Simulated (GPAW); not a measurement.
Records of electronic-structure calculations.

**Work function of a 8-layer slab of W(100) at several levels**

The cell holds 8 atoms: 8 W. Cell: a = 3.160 Å, b = 3.160 Å, c = 29.060 Å, α = 90.0°, β = 90.0°, γ = 90.0°. Vacuum lies along c.

```
W
1.0
     3.16000    0.00000    0.00000
     0.00000    3.16000    0.00000
     0.00000    0.00000   29.06000
W
8
Direct
  0.50000 0.50000 0.30970
  0.00000 0.00000 0.36407
  0.50000 0.50000 0.41844
  0.00000 0.00000 0.47281
  0.50000 0.50000 0.52793
  0.00000 0.00000 0.58226
  0.50000 0.50000 0.63859
  0.00000 0.00000 0.68763
```

| Property | Result |
| --- | --- |
| method | GPAW, PAW setups; slab in vacuum (and 2 further levels or steps) |
| program | GPAW 26.7.0 |
| settings of one run | mode pw, cutoff 400 eV, PBE, k mesh (10, 10), fermi-dirac smearing, smearing width 0.1 eV, nbands 160, dipole on, probe 6.8 Å |
| cost | 10 runs, 1.9 h in all on 1 thread of Intel Xeon 6975P-C (Granite Rapids), shared host (the runs of this entry) |
| notes | The in-plane lattice was kept as typed, which isn’t the functional’s own and leaves some strain; spin-orbit coupling and temperature are left out. |
| work function, upper and lower face | 4.119 and 4.204 eV |
| dipole along the normal | 0.00491 e Å |

With plane waves and PBE the work function is 4.12 eV on the upper face and 4.20 eV on the lower. The two faces differ by 0.085 eV, the step that the slab's dipole makes (e p/(ε0 A) gives 0.089 eV), so the dipole layer is needed. The lowest atoms were held at bulk positions, which alone makes the faces unlike.

[Logs are printed without paths, hosts, clocks, repeated set-up lines and the standing remarks that a program may print on its own settings, such as how far it seeks lower states.]

[Hosts, paths, dates, database ids (printed as entryN), source tags and the programs' standing remarks are cut or masked in the printed files.]
